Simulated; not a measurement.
Computed results, one entry a study.

**Li2SnP2: relaxing a made-up structure**

It takes space group P-3m1 (No. 164, trigonal). The conventional cell has a = 3.897 Å, b = 3.897 Å, c = 6.653 Å, α = 90.00°, β = 90.00°, γ = 120.00°. Nearest to Sn lie 6 P at 2.71 Å. P has 4 Li at 2.48 to 2.58 Å and 3 Sn at 2.71 Å nearest. Li has 4 P at 2.48 to 2.58 Å and 3 Li at 2.72 Å nearest. Farther neighbours are not listed.

```yaml
method: DFT, PBEsol, plane-wave PAW, files of the set soft_1, scalar-relativistic, no spin, cell and ions relaxed at zero pressure; PAW set soft_1 (and 1 further level or step)
program: unnamed code
settings_of_one_run: cutoff 420 eV, 8×8×4 k-mesh, Fermi-Dirac occupations, smearing width 0.05 eV, PAW set soft 1
cost: 2 runs, 9.1 s in all on 4 threads of Arm Neoverse V2, shared host (the runs of this entry)
notes: Bands cross the Fermi level, so it is a metal or semimetal at this level. Semilocal functionals can close a small real gap, so this isn’t settled for compounds with anions.
space_group_relaxed: P-3m1
conventional_cell: a = 3.897, b = 3.897, c = 6.653 Å; α = 90.0°, β = 90.0°, γ = 120.0°
volume_per_atom: 17.50 Å³ (guess 18.69)
```

Li2SnP2 relaxes to P-3m1 with a = 3.897, b = 3.897 and c = 6.653 Å. The guessed volume was 7 % too large.

[Logs are printed without paths, hosts, clocks, repeated set-up lines and the standing remarks that a program may print on its own settings, such as how far it seeks lower states.]

[Hosts, paths, dates, database ids (printed as entryN), source tags and the programs' standing remarks are cut or masked in the printed files.]
